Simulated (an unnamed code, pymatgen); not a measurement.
# From a powder pattern to the unit cell

A single-phase powder gives the lines below with neutrons of λ = 1 Å. Its formula is LuCo3Os2.

Calculated pattern (pymatgen): kinematic powder neutron diffraction, constant wavelength, bound coherent scattering lengths of natural elements, Lorentz factor 1/(sin² θ cos θ), nuclear scattering alone, no thermal factor. Listed are lines of intensity 1 or more between 1° and 50°.

| 2θ (°) | I |
| --- | --- |
| 13.629 | 7.3 |
| 13.822 | 29.5 |
| 23.719 | 47.0 |
| 27.554 | 100.0 |
| 27.850 | 22.0 |
| 30.861 | 10.0 |
| 31.127 | 2.9 |
| 36.592 | 2.2 |
| 36.898 | 40.9 |
| 41.705 | 16.4 |
| 42.320 | 3.5 |
| 44.141 | 42.1 |
| 46.601 | 2.8 |
| 48.539 | 24.1 |
| 49.086 | 35.1 |

Find the lattice, the cell and the symmetry.

The lines index on hexagonal axes, where 1/d² = 4(h² + hk + k²)/(3a²) + l²/c². Least squares over the listed lines gives 4/(3a²) = 0.056315 and 1/c² = 0.057912 Å⁻².

| 2θ (°) | 1/d² obs | hkl | 1/d² calc |
| --- | --- | --- | --- |
| 13.629 | 0.05632 | 100 | 0.05631 |
| 13.822 | 0.05791 | 001 | 0.05791 |
| 23.719 | 0.16894 | 110 | 0.16894 |
| 27.554 | 0.22685 | 111 | 0.22686 |
| 27.850 | 0.23165 | 002 | 0.23165 |
| 30.861 | 0.28317 | 201 | 0.28317 |
| 31.127 | 0.28795 | 102 | 0.28796 |
| 36.592 | 0.39420 | 210 | 0.39420 |
| 36.898 | 0.40059 | 112 | 0.40059 |
| 41.705 | 0.50684 | 300 | 0.50683 |
| 42.320 | 0.52121 | 003 | 0.52121 |
| 44.141 | 0.56474 | 301 | 0.56474 |
| 46.601 | 0.62585 | 212 | 0.62585 |
| 48.539 | 0.67578 | 220 | 0.67578 |
| 49.086 | 0.69015 | 113 | 0.69015 |

Cell: a = 4.8658 Å, c = 4.1554 Å; volume 85.2 Å³.

In the true structure no condition holds for general hkl: the lattice is primitive. The space group sets no further condition on zones or rows. Absences alone leave P3, P-3, P312, P321, P3m1, P31m, P-31m, P-3m1, P6, P-6, P6/m, P622, P6mm, P-6m2, P-62m and P6/mmm; intensities must choose among them.

In the model, 1 formula unit of LuCo3Os2 fills the cell, 14.2 Å³ a site, density 14.27 g/cm³.

Structure used (LuCo3Os2, P6/mmm (no. 191)):

```
site  atom    x    y    z
  2c    Os  2/3  1/3    0
  1a    Lu    0    0    0
  3g    Co    0  1/2  1/2
```

A made-up structure: cell and coordinates come from a PBEsol relaxation of a made-up starting structure.

What the underlying runs cost (LuCo3Os2), all on 4 threads of Arm Neoverse V1, shared host:

| program | run | level | atoms | k-mesh | cutoff | wall time |
| --- | --- | --- | --- | --- | --- | --- |
| pymatgen | neutron powder pattern | – | – | – | – | 1.6 s |
| unnamed code | cell relaxation | PBEsol, spin-polarised | 6 | 6×6×7 | 420 eV | 69 s |

[Logs are printed without paths, hosts, clocks, repeated set-up lines and the standing remarks that a program may print on its own settings, such as how far it seeks lower states.]

[A formula made up here can match a known compound.]
